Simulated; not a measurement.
## Al2O2 under honeycomb AsN, AB: dipole of the cell against applied field, fitted and tested on a withheld row

System: Al2O2 under honeycomb AsN, AB, 2 O, 2 Al, 1 N and 1 As in the cell. Cell as run: a = 2.956, b = 2.956, c = 25.526 Å, angles 90.0, 90.0, 120.0°, 6 atoms. From the study “Stack of Al2O2 under honeycomb AsN, shifted by a third of the diagonal in a perpendicular field”.

Method: plane-wave DFT, PBE-D3(BJ), built-in PAW; response to a field along the normal, atoms held. The program's warnings: vacuum below Fermi and xc potential rough in thin density. There is no gap over 0.03 eV, with or without the field.

Results; the value marked ? is withheld:

| applied field (V/Å) | dipole of the cell (e·Å) |
| --- | --- |
| -0.2 | -0.0251 |
| -0.1 | 0.0134 |
| 0 | 0.0519 |
| 0.1 | 0.0902 |
| 0.2 | ? |
| 0.35 | 0.1852 |

Q: Fit the rows given and predict the dipole of the cell at applied field = 0.2 V/Å.

**Law.** In a weak field the induced dipole is proportional to the field, so the points should lie on a straight line whose intercept is the permanent dipole. In symbols, p = c0 + c1 F, with dipole of the cell in e·Å.

**Fit.** Least squares on 5 rows: the means are 0.03 for F and 0.06312 for the value; the sums about the means are Sxx = 0.178 and Sxy = 0.068052. So c1 = Sxy/Sxx = 0.382315 and c0 = 0.06312 − c1 × 0.03 = 0.051651.

| applied field (V/Å) | computed | fit | computed − fit |
| --- | --- | --- | --- |
| -0.2 | -0.0251 | -0.02481 | -0.00029 |
| -0.1 | 0.0134 | 0.01342 | -0.00002 |
| 0 | 0.0519 | 0.05165 | 0.00025 |
| 0.1 | 0.0902 | 0.08988 | 0.00032 |
| 0.35 | 0.1852 | 0.18546 | -0.00026 |

The slope, 0.382 e Å²/V, is the response of the cell; times 14.40 eV Å it is a polarisability volume α of 5.51 Å³. Over the cell's area of 7.566 Å², 4πα/A = 9.14 Å, which in a slab model is d (1 − 1/ε).

**Prediction.** At applied field = 0.2 V/Å the law predicts 0.12811 e·Å. The computed value is 0.1283 e·Å, 0.00019 above the prediction (0.1 % of it). The row lies between fitted rows, so this is an interpolation. The miss is smaller than the rms residual of the fit, 0.00025.

Measured cost of this study's runs, whether or not they are used above (PBE-D3(BJ), Al2AsNO2, 6 atoms, k-mesh 18×18×1, cutoff 420 eV), all on 4 threads of Arm Neoverse V1, shared host:

| run | runs | wall time |
| --- | --- | --- |
| SCF, bands and DOS | 2 | 26 to 30 s each |
| SCF and bands | 4 | 12 to 13 s each |

[Hosts, paths, dates, database ids (printed as entryN), source tags and the programs' standing remarks are cut or masked in the printed files.]

[Maps of the electrostatic potential energy from the program leave out the sawtooth potential of an applied field or a dipole correction, so their vacuum need not be flat; planar profiles and work functions include it.]
